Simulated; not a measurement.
# Simulated STM of Pt(110)-(1x3)-Ag surface alloy

Aim: Tersoff-Hamann images and vacuum spectra of Pt(110)-(1x3)-Ag surface alloy.

Method: plane-wave DFT, PBE, built-in PAW, in the first sound run; inputs show where later runs differ.

## Step 1: Set-up

The cell holds 15 atoms: 14 Pt and 1 Ag. Its edges and angles: a = 11.760 Å, b = 2.772 Å, c = 22.988 Å, α = 90.0°, β = 90.0°, γ = 90.0°. Vacuum lies along c.

## Step 2: Relaxation

The structure is relaxed first, because levels and dipoles at a surface follow the positions of the outer atoms.

input.yaml

```yaml
crystal:
  lattice:
    - [11.76, 0.0, 0.0]
    - [0.0, 2.7718585823, 0.0]
    - [0.0, 0.0, 22.9877171645]
  atoms:
    - { symbol: Pt, position: [0.0, 0.0, 0.3697626841] }
    - { symbol: Pt, position: [0.33333333, 0.0, 0.3697626841] }
    - { symbol: Pt, position: [0.66666667, 0.0, 0.3697626841] }
    - { symbol: Pt, position: [0.16666667, 0.5, 0.4300526764] }
    - { symbol: Pt, position: [0.5, 0.5, 0.4300526764] }
    - { symbol: Pt, position: [0.83333333, 0.5, 0.4300526764] }
    - { symbol: Pt, position: [0.0, 0.0, 0.4903426687] }
    - { symbol: Pt, position: [0.33333333, 0.0, 0.4903426687] }
    - { symbol: Pt, position: [0.66666667, 0.0, 0.4903426687] }
    - { symbol: Pt, position: [0.16666667, 0.5, 0.550632661] }
    - { symbol: Pt, position: [0.5, 0.5, 0.550632661] }
    - { symbol: Pt, position: [0.83333333, 0.5, 0.550632661] }
    - { symbol: Pt, position: [0.0, 0.0, 0.6109226533] }
    - { symbol: Pt, position: [0.33333333, 0.0, 0.6109226533] }
    - { symbol: Ag, position: [0.66666667, 0.0, 0.6302373159] }
kpoints:
  mp_grid: { grid: [3, 10, 1] }
hamiltonian:
  xc: pbe
scf:
  occupations: { method: fermi_dirac, width: 0.1 }
  convergence: { dr2_threshold: 1.0e-08 }
efield:
  axis: 3
  dipole_correction: true
  ramp_position: 0.97
  ramp_width: 0.06
relax:
  f_tol: 0.015
  max_steps: 90
  constraints: [{ sites: [0, 1, 2, 3, 4, 5] }]
output:
  write_potential: true
  write_density: true
  volumetric_format: npy
```

Run with:

```bash
$ dft run input.yaml --threads 4 --pin off --max-ram 6144MiB --backend cpu --events-out ev --progress --plain --runs-dir out
```

Numbers of over 12 decimals in the logs are rounded to 6 here.

The program printed:

```text
Engine: dft, aarch64-unknown-linux-gnu
Pseudopotentials: kind: paw
Pseudopotential: Pt, paw, valence charge 18, recommended cutoff 420 eV (normal), Pt.paw
Pseudopotential: Ag, paw, valence charge 19, recommended cutoff 420 eV (normal), Ag.paw
Functional definition: PBE
  parameter kappa = 0.804
  parameter beta = 0.066725
  exchange = pbe_x(kappa = kappa, mu = beta*pi^2/3)
  correlation = pbe_c(beta = beta)
Crystal: 15 atoms, lattice volume = 749.332 Å³
Basis set: ecut = 420 eV, 14683 PW (Γ), exchange–correlation on 160×40×320 points (8 copies of the dense FFT grid, shifted against one another)
Bands: 163, of which v1, the nominal top of the filled ones, is band 136 counted from 1 (135 counted from 0)
Symmetry: 4 space group operations
Space group: Pmm2 (ITA 25), of the structure as read, at distance tolerance 9.1e-5 Å
k-points: 12 of 30
Non-local potential: Pt, projectors of the file, l = 0: 3, l = 1: 2, l = 2: 2, l = 3: 1
Non-local potential: Ag, projectors of the file, l = 0: 3, l = 1: 2, l = 2: 2, l = 3: 1
PAW form: soft (Blöchl's): semilocal exchange-correlation on the pseudo side does not see the compensation charge
PAW one-centre angular grid: Pt, 590 points (default); XC on 64 Gauss nodes
PAW one-centre angular grid: Ag, 590 points (default); XC on 64 Gauss nodes
Initial density: superposition of atomic densities (neutral atoms: chi_scale 0, normalization atom), corrected by the library's trained network
Initial wavefunctions: pseudopotential atomic-orbital guess
Functional: x = pbe(κ = 0.804, μ = 0.219515), c = pbe(β = 0.066725)
SCF iter   1: F=—  HF=-182905.713005 eV  |F-HF|=—  |Δ(HF+E_count)|=         —  Δρ=7.59e-3  dr2=2.78e0  ethr=1.77e-3  p=0.074 e·Å  D=1.79e-2 V/Å  ΔV_dip=-0.41 eV  dr2_dipole=2.38e-1  V_vac-E_F(+/−)=4.58/5.00 eV  ⟨swp⟩=7.4  Hψ=8062  notcnv=0  defer=96
efield: sawtooth ramp at fractional position 0.9700 (set: `efield.ramp_position`, or a place that a band, a saddle search or an elastic batch's reference lends), width 0.0600; the density the first Hamiltonian is built on has a dipole p = 0.074 e·Å; the dipole correction subtracts the counter field D = 1.79e-2 V/Å, which shifts the + side's vacuum level by -0.41 eV against the − side's; the planar-averaged density in the ramp window peaks in size at 4.7e-6 e/Å³
preconditioner: auto → LDOS  [metal: Δε(μ)=0.011 eV  Ē_g=6.861 eV  σ=0.100 eV  W_gap=0.03  n_scr=126 (ndim 8)  ℏωp=16.7 eV  f_vac=0.619  D(μ)=25.51/eV (n_scr^D=172)  β→1.0]
SCF iter   2: F=—  HF=-182905.643766 eV  |F-HF|=—  |Δ(HF+E_count)|=   6.92e-2  Δρ=4.91e-3  dr2=2.40e-1  ethr=1.03e-3  p=0.078 e·Å  D=1.88e-2 V/Å  ΔV_dip=-0.43 eV  dr2_dipole=2.94e-3  V_vac-E_F(+/−)=4.88/5.31 eV  ⟨swp⟩=2.2  Hψ=2382  notcnv=0  defer=133
SCF iter   3: F=—  HF=-182905.621077 eV  |F-HF|=—  |Δ(HF+E_count)|=   2.27e-2  Δρ=1.84e-3  dr2=1.34e-1  ethr=8.87e-5  p=0.077 e·Å  D=1.85e-2 V/Å  ΔV_dip=-0.43 eV  dr2_dipole=2.10e-3  V_vac-E_F(+/−)=4.84/5.26 eV  ⟨swp⟩=2.0  Hψ=2919  notcnv=0  defer=133
SCF iter   4: F=—  HF=-182905.612649 eV  |F-HF|=—  |Δ(HF+E_count)|=   8.43e-3  Δρ=1.05e-3  dr2=1.97e-2  ethr=4.96e-5  p=0.079 e·Å  D=1.92e-2 V/Å  ΔV_dip=-0.44 eV  dr2_dipole=3.03e-5  V_vac-E_F(+/−)=4.89/5.33 eV  ⟨swp⟩=2.1  Hψ=2578  notcnv=0  defer=133
SCF iter   5: F=—  HF=-182905.612395 eV  |F-HF|=—  |Δ(HF+E_count)|=   2.54e-4  Δρ=4.81e-4  dr2=5.98e-3  ethr=7.26e-6  p=0.081 e·Å  D=1.95e-2 V/Å  ΔV_dip=-0.45 eV  dr2_dipole=1.00e-4  V_vac-E_F(+/−)=4.89/5.34 eV  ⟨swp⟩=2.0  Hψ=2684  notcnv=0  defer=133
SCF iter   6: F=—  HF=-182905.612081 eV  |F-HF|=—  |Δ(HF+E_count)|=   3.15e-4  Δρ=1.99e-4  dr2=7.70e-4  ethr=2.21e-6  p=0.081 e·Å  D=1.96e-2 V/Å  ΔV_dip=-0.45 eV  dr2_dipole=2.81e-5  V_vac-E_F(+/−)=4.89/5.34 eV  ⟨swp⟩=2.0  Hψ=2737  notcnv=0  defer=133
SCF iter   7: F=—  HF=-182905.612051 eV  |F-HF|=—  |Δ(HF+E_count)|=   2.93e-5  Δρ=9.66e-5  dr2=1.65e-4  ethr=2.84e-7  p=0.082 e·Å  D=1.97e-2 V/Å  ΔV_dip=-0.45 eV  dr2_dipole=3.63e-6  V_vac-E_F(+/−)=4.89/5.35 eV  ⟨swp⟩=2.0  Hψ=2748  notcnv=0  defer=133
SCF iter   8: F=—  HF=-182905.612061 eV  |F-HF|=—  |Δ(HF+E_count)|=   9.27e-6  Δρ=4.37e-5  dr2=3.99e-5  ethr=6.10e-8  p=0.081 e·Å  D=1.97e-2 V/Å  ΔV_dip=-0.45 eV  dr2_dipole=1.85e-7  V_vac-E_F(+/−)=4.89/5.35 eV  ⟨swp⟩=1.9  Hψ=2330  notcnv=0  defer=133
SCF iter   9: F=—  HF=-182905.612075 eV  |F-HF|=—  |Δ(HF+E_count)|=   1.41e-5  Δρ=1.74e-5  dr2=4.71e-6  ethr=1.47e-8  p=0.081 e·Å  D=1.96e-2 V/Å  ΔV_dip=-0.45 eV  dr2_dipole=3.69e-8  V_vac-E_F(+/−)=4.89/5.34 eV  ⟨swp⟩=1.6  Hψ=1860  notcnv=0  defer=133
SCF iter  10: F=—  HF=-182905.611573 eV  |F-HF|=—  |Δ(HF+E_count)|=   5.02e-4  Δρ=5.19e-6  dr2=5.19e-7  ethr=1.74e-9  p=0.081 e·Å  D=1.96e-2 V/Å  ΔV_dip=-0.45 eV  dr2_dipole=6.03e-9  V_vac-E_F(+/−)=4.89/5.34 eV  ⟨swp⟩=2.0  Hψ=2832  notcnv=0  defer=131
SCF iter  11: F=—  HF=-182905.611574 eV  |F-HF|=—  |Δ(HF+E_count)|=   7.13e-7  Δρ=1.96e-6  dr2=7.02e-8  ethr=1.91e-10  p=0.081 e·Å  D=1.96e-2 V/Å  ΔV_dip=-0.45 eV  dr2_dipole=1.64e-10  V_vac-E_F(+/−)=4.89/5.34 eV  ⟨swp⟩=2.1  Hψ=2463  notcnv=0  defer=131
SCF iter  12: F=—  HF=-182905.611574 eV  |F-HF|=—  |Δ(HF+E_count)|=   6.03e-8  Δρ=8.04e-7  dr2=1.54e-8  ethr=2.59e-11  p=0.081 e·Å  D=1.96e-2 V/Å  ΔV_dip=-0.45 eV  dr2_dipole=1.45e-10  V_vac-E_F(+/−)=4.89/5.34 eV  ⟨swp⟩=2.1  Hψ=2707  notcnv=0  defer=131
SCF iter  13: F=-182905.611574 eV  HF=-182905.611574 eV  |F-HF|=1.57e-8  |Δ(HF+E_count)|=   8.64e-9  Δρ=4.66e-7  dr2=3.67e-9  ethr=3.69e-12  p=0.081 e·Å  D=1.96e-2 V/Å  ΔV_dip=-0.45 eV  dr2_dipole=1.27e-10  V_vac-E_F(+/−)=4.89/5.34 eV  ⟨swp⟩=9.0  Hψ=12349  notcnv=0
SCF 1 converged in 13 iterations: F = -182905.611574 eV  dr2 = 3.67e-9
  greatest PAW one-centre occupation: 1.000 electrons in one spin orbital (limit 2), on the Ag atom at site 14 (counted from 0), in its partial waves of l = 0
relax step   1: F+E_penalty+E_count = -182905.61157375 eV  Δ(F+E_penalty+E_count) = +0.000e0 eV  max|allowed force component| = 1.255e0 eV/Å  Δτ_max = 0.0000 Å  (13 SCF iters, accepted)
Initial density: handed on by an earlier stage of this run
Initial wavefunctions: those handed on with the density
iter 1 solved again at ethr=5.24e-4 eV; its pass at ethr=3.10e-3 eV (dr2=1.42e0 eV) is discarded
SCF iter   1: F=—  HF=-182906.153528 eV  |F-HF|=—  |Δ(HF+E_count)|=         —  Δρ=1.08e-2  dr2=1.42e0  ethr=5.24e-4  p=0.081 e·Å  D=1.96e-2 V/Å  ΔV_dip=-0.45 eV  dr2_dipole=2.25e-1  V_vac-E_F(+/−)=4.90/5.35 eV  ⟨swp⟩=1.0  Hψ=7394  notcnv=0  defer=116
[...]
SCF iter   1: F=—  HF=-182906.085946 eV  |F-HF|=—  |Δ(HF+E_count)|=         —  Δρ=8.00e-4  dr2=6.14e-3  ethr=1.07e-5  p=0.073 e·Å  D=1.77e-2 V/Å  ΔV_dip=-0.41 eV  dr2_dipole=8.72e-4  V_vac-E_F(+/−)=4.93/5.34 eV  ⟨swp⟩=2.2  Hψ=3451  notcnv=0  defer=139
efield: sawtooth ramp at fractional position 0.9700 (set: `efield.ramp_position`, or a place that a band, a saddle search or an elastic batch's reference lends), width 0.0600; the density the first Hamiltonian is built on has a dipole p = 0.073 e·Å; the dipole correction subtracts the counter field D = 1.77e-2 V/Å, which shifts the + side's vacuum level by -0.41 eV against the − side's; the planar-averaged density in the ramp window peaks in size at 1.3e-6 e/Å³
preconditioner: auto → LDOS  [metal: Δε(μ)=0.001 eV  Ē_g=6.973 eV  σ=0.100 eV  W_gap=0.00  n_scr=126 (ndim 8)  ℏωp=16.7 eV  f_vac=0.620  D(μ)=25.77/eV (n_scr^D=172)  β→1.0]
SCF iter   2: F=—  HF=-182906.085550 eV  |F-HF|=—  |Δ(HF+E_count)|=   3.95e-4  Δρ=3.09e-4  dr2=1.30e-3  ethr=2.27e-6  p=0.072 e·Å  D=1.74e-2 V/Å  ΔV_dip=-0.40 eV  dr2_dipole=1.04e-4  V_vac-E_F(+/−)=4.93/5.33 eV  ⟨swp⟩=2.0  Hψ=3393  notcnv=0  defer=134
SCF iter   3: F=—  HF=-182906.085394 eV  |F-HF|=—  |Δ(HF+E_count)|=   1.56e-4  Δρ=1.75e-4  dr2=4.85e-4  ethr=4.80e-7  p=0.073 e·Å  D=1.77e-2 V/Å  ΔV_dip=-0.41 eV  dr2_dipole=2.30e-5  V_vac-E_F(+/−)=4.93/5.33 eV  ⟨swp⟩=2.0  Hψ=2959  notcnv=0  defer=134
SCF iter   4: F=—  HF=-182906.085352 eV  |F-HF|=—  |Δ(HF+E_count)|=   4.23e-5  Δρ=7.63e-5  dr2=8.57e-5  ethr=1.79e-7  p=0.073 e·Å  D=1.76e-2 V/Å  ΔV_dip=-0.41 eV  dr2_dipole=4.36e-6  V_vac-E_F(+/−)=4.93/5.33 eV  ⟨swp⟩=2.0  Hψ=2727  notcnv=0  defer=134
SCF iter   5: F=—  HF=-182906.085353 eV  |F-HF|=—  |Δ(HF+E_count)|=   1.15e-6  Δρ=2.92e-5  dr2=1.73e-5  ethr=3.16e-8  p=0.073 e·Å  D=1.76e-2 V/Å  ΔV_dip=-0.40 eV  dr2_dipole=3.90e-7  V_vac-E_F(+/−)=4.93/5.33 eV  ⟨swp⟩=2.0  Hψ=2742  notcnv=0  defer=134
SCF iter   6: F=—  HF=-182906.084836 eV  |F-HF|=—  |Δ(HF+E_count)|=   5.18e-4  Δρ=1.27e-5  dr2=3.14e-6  ethr=6.40e-9  p=0.073 e·Å  D=1.76e-2 V/Å  ΔV_dip=-0.40 eV  dr2_dipole=1.89e-8  V_vac-E_F(+/−)=4.93/5.33 eV  ⟨swp⟩=2.0  Hψ=2722  notcnv=0  defer=134
SCF iter   7: F=—  HF=-182906.084837 eV  |F-HF|=—  |Δ(HF+E_count)|=   8.47e-7  Δρ=4.59e-6  dr2=5.71e-7  ethr=1.16e-9  p=0.073 e·Å  D=1.76e-2 V/Å  ΔV_dip=-0.40 eV  dr2_dipole=2.47e-12  V_vac-E_F(+/−)=4.93/5.33 eV  ⟨swp⟩=2.0  Hψ=2720  notcnv=0  defer=134
SCF iter   8: F=—  HF=-182906.084837 eV  |F-HF|=—  |Δ(HF+E_count)|=   1.49e-7  Δρ=1.44e-6  dr2=4.00e-8  ethr=2.11e-10  p=0.073 e·Å  D=1.76e-2 V/Å  ΔV_dip=-0.40 eV  dr2_dipole=5.61e-10  V_vac-E_F(+/−)=4.93/5.33 eV  ⟨swp⟩=2.0  Hψ=2508  notcnv=0  defer=134
SCF iter   9: F=-182906.084837 eV  HF=-182906.084837 eV  |F-HF|=2.09e-8  |Δ(HF+E_count)|=   7.77e-8  Δρ=6.43e-7  dr2=5.79e-9  ethr=3.69e-12  p=0.073 e·Å  D=1.76e-2 V/Å  ΔV_dip=-0.40 eV  dr2_dipole=6.58e-13  V_vac-E_F(+/−)=4.93/5.33 eV  ⟨swp⟩=9.0  Hψ=12998  notcnv=0
SCF 4 converged in 9 iterations: F = -182906.084837 eV  dr2 = 5.79e-9
relax step   4: F+E_penalty+E_count = -182906.08483677 eV  Δ(F+E_penalty+E_count) = -1.360e-3 eV  max|allowed force component| = 1.500e-2 eV/Å  Δτ_max = 0.0133 Å  (9 SCF iters, accepted)
NSCF: frozen V_eff on 12 k-points
the band table was solved once a step of the walk had ended and its energy, with any forces and stress, was formed, with the checks that follow a solve (9574 applications of the Hamiltonian). They found nothing against the state; the energy, forces and stress were not computed again (output.eigenvalues in the input reference)
WARN: The output density's exchange-correlation potential varies sharply where the density is thin. Do not read a vacuum level from v_tot or v_xc, or from such a field of the output density. On a cell that repeats whose density bears no net charge and no dipole along the vacuum's axis use v_es (v_loc + v_h of the components); under efield.dipole_correction with no amplitude use v_es + v_field, which holds any externa [...]
SCF converged after 9 iterations
Free energy (F): -182906.084837 eV
Harris-Foulkes:  -182906.084837 eV  (|F-HF|=2.09e-8)
Internal energy: -182905.255995 eV  (E = F + TS)
E sigma→0 (E₀):  -182905.670416 eV
Entropy (-TS):   -0.828841 eV (-55.256 meV/atom)
Fermi energy:    3.348809 eV
Dipole field:    D = 0.017605 V/Å  (p = 0.072903 e·Å, saw-weighted, corrected)
Work function:   Φ+ = 4.9294 eV   Φ− = 5.3340 eV
Levels:          The Fermi level and band energies are counted from a zero that moves with the ramp; work functions are not
--- Per-component energies (eV) ---
  E_band       = -7204.443996
  E_kinetic    = 9437.144481
  E_local      = -396947.886027  (includes V_loc(G=0)·N_el)
  E_nonlocal   = 2885.649466
  E_hartree    = 193164.418749
  E_xc         = -3834.836242
  E_vxc        = -4453.546060  (∫ρ·V_xc dr)
  E_paw        = -136260.857217  (= ΣΔE_a)
  E_vpaw       = -4455.325423  (= ΣTr[D̂ρ^β])
  E_aug_tail   = 0.003077  (compensation charges beyond the density's cutoff)
  E_efield     = 0.000642  (sawtooth field / dipole correction)
  E_vefield    = 0.676453  (∫n·V_field dr)
  E_ewald      = 148651.107076
  E_smearing   = -0.828841  (= −TS)
  E_closure    = 0.000000  (closes the sum)
  Σ components = -182906.084837   (vs F -182906.084837, Δ=0.00e0)
--- Forces (eV/Å), atoms counted from 1 ---
  atom   1  Pt     0.04524202     0.00000000     0.69136344
  atom   2  Pt    -0.04524202     0.00000000     0.69136344
  atom   3  Pt     0.00000000     0.00000000     0.53862377
  atom   4  Pt     0.00000000     0.00000000    -0.80107088
  atom   5  Pt     0.28756537     0.00000000    -0.56176024
  atom   6  Pt    -0.28756537     0.00000000    -0.56176024
  atom   7  Pt     0.00984276     0.00000000     0.00012843
  atom   8  Pt    -0.00984276     0.00000000     0.00012843
  atom   9  Pt     0.00000000     0.00000000     0.01353677
  atom  10  Pt     0.00000000     0.00000000     0.01285134
  atom  11  Pt     0.00796242     0.00000000     0.00097309
  atom  12  Pt    -0.00796242     0.00000000     0.00097309
  atom  13  Pt     0.00174413     0.00000000    -0.01499793
  atom  14  Pt    -0.00174413     0.00000000    -0.01499793
  atom  15  Ag     0.00000000     0.00000000     0.00464335
  max |Σ_I F_I| component: 2.05e-6 eV/Å
--- Band table (eV; the first three rows and the last of 12) ---
  k-point 0: bands = [... 132 lower, 3.1062, 3.1224, 3.1832, 3.2739, 3.3085, 3.3261, 3.3488, 3.4367, ... 23 higher]
  k-point 1: bands = [... 132 lower, 2.8986, 2.9378, 3.0705, 3.1819, 3.2014, 3.2580, 3.2725, 3.3433, ... 23 higher]
  k-point 2: bands = [... 132 lower, 2.8189, 2.8544, 2.8807, 3.0762, 3.2107, 3.2677, 3.5389, 3.6098, ... 23 higher]
  k-point 11: bands = [... 132 lower, 3.6081, 3.6374, 3.6672, 4.7675, 5.0521, 5.3910, 5.4442, 5.5095, ... 23 higher]
--- Relaxed structure (4 steps of the walk, 4 accepted, 0 SCFs on fresh bases) ---
  F+E_penalty+E_count = -182906.08483677 eV   max|allowed force component| = 1.500e-2 eV/Å
  atoms:
    - { symbol: Pt, position: [1.6666666713405221e-9, 0.0, 0.369763] }
    - { symbol: Pt, position: [0.333333, 0.0, 0.369763] }
    - { symbol: Pt, position: [0.666667, 0.0, 0.369763] }
    - { symbol: Pt, position: [0.166667, 0.5, 0.430053] }
    - { symbol: Pt, position: [0.500000, 0.5, 0.430053] }
    - { symbol: Pt, position: [0.833333, 0.5, 0.430053] }
    - { symbol: Pt, position: [0.000334006, 0.0, 0.491359] }
    - { symbol: Pt, position: [0.332999, 0.0, 0.491359] }
    - { symbol: Pt, position: [0.666667, 0.0, 0.495053] }
    - { symbol: Pt, position: [0.166667, 0.5, 0.559609] }
    - { symbol: Pt, position: [0.506905, 0.5, 0.558191] }
    - { symbol: Pt, position: [0.826428, 0.5, 0.558191] }
    - { symbol: Pt, position: [-0.00579019, 0.0, 0.609869] }
    - { symbol: Pt, position: [0.339124, 0.0, 0.609869] }
    - { symbol: Ag, position: [0.666667, 0.0, 0.627298] }
```

Wall time 3.1 min (4 threads of Arm Neoverse V2, shared host); peak memory 2.8 GiB; 12 min of CPU time.

Step by step:

```
step  energy less that of the first step (eV)  largest force component (eV/Å)
   1                                   0.0000                          1.2546
   2                                  -0.4539                          0.3628
   3                                  -0.4719                          0.0570
   4                                  -0.4733                          0.0150
```

The run keeps the 4 symmetry operations that it works with, so distortions that break them were not tested.

The atoms that moved most (Å):

| atom | dx | dy | dz | length |
| --- | --- | --- | --- | --- |
| Pt10 | 0.000 | 0.000 | 0.206 | 0.206 |
| Pt11 | 0.081 | 0.000 | 0.174 | 0.192 |
| Pt12 | -0.081 | 0.000 | 0.174 | 0.192 |
| Pt9 | 0.000 | 0.000 | 0.108 | 0.108 |
| Pt14 | 0.068 | 0.000 | -0.024 | 0.072 |
| Pt13 | -0.068 | 0.000 | -0.024 | 0.072 |
| Ag15 | 0.000 | 0.000 | -0.068 | 0.068 |
| Pt7 | 0.004 | 0.000 | 0.023 | 0.024 |

This step gave:

| Item | Value |
| --- | --- |
| energy at zero smearing | -182905.6704 eV |
| work function, upper face | 4.929 eV |
| work function, lower face | 5.334 eV |
| dipole along the normal | 0.07290 e·Å |
| step between the vacuum levels | -0.4047 eV |

The relaxation took 4 steps and lowered the energy by 0.47 eV; the largest force on the free atoms ends at 0.015 eV/Å.

The work function of the upper face is 4.93 eV.

(Part 1 of 3 ends here.)

[Logs are printed without paths, hosts, clocks, repeated set-up lines and the standing remarks that a program may print on its own settings, such as how far it seeks lower states.]

[Hosts, paths, dates, database ids (printed as entryN), source tags and the programs' standing remarks are cut or masked in the printed files.]
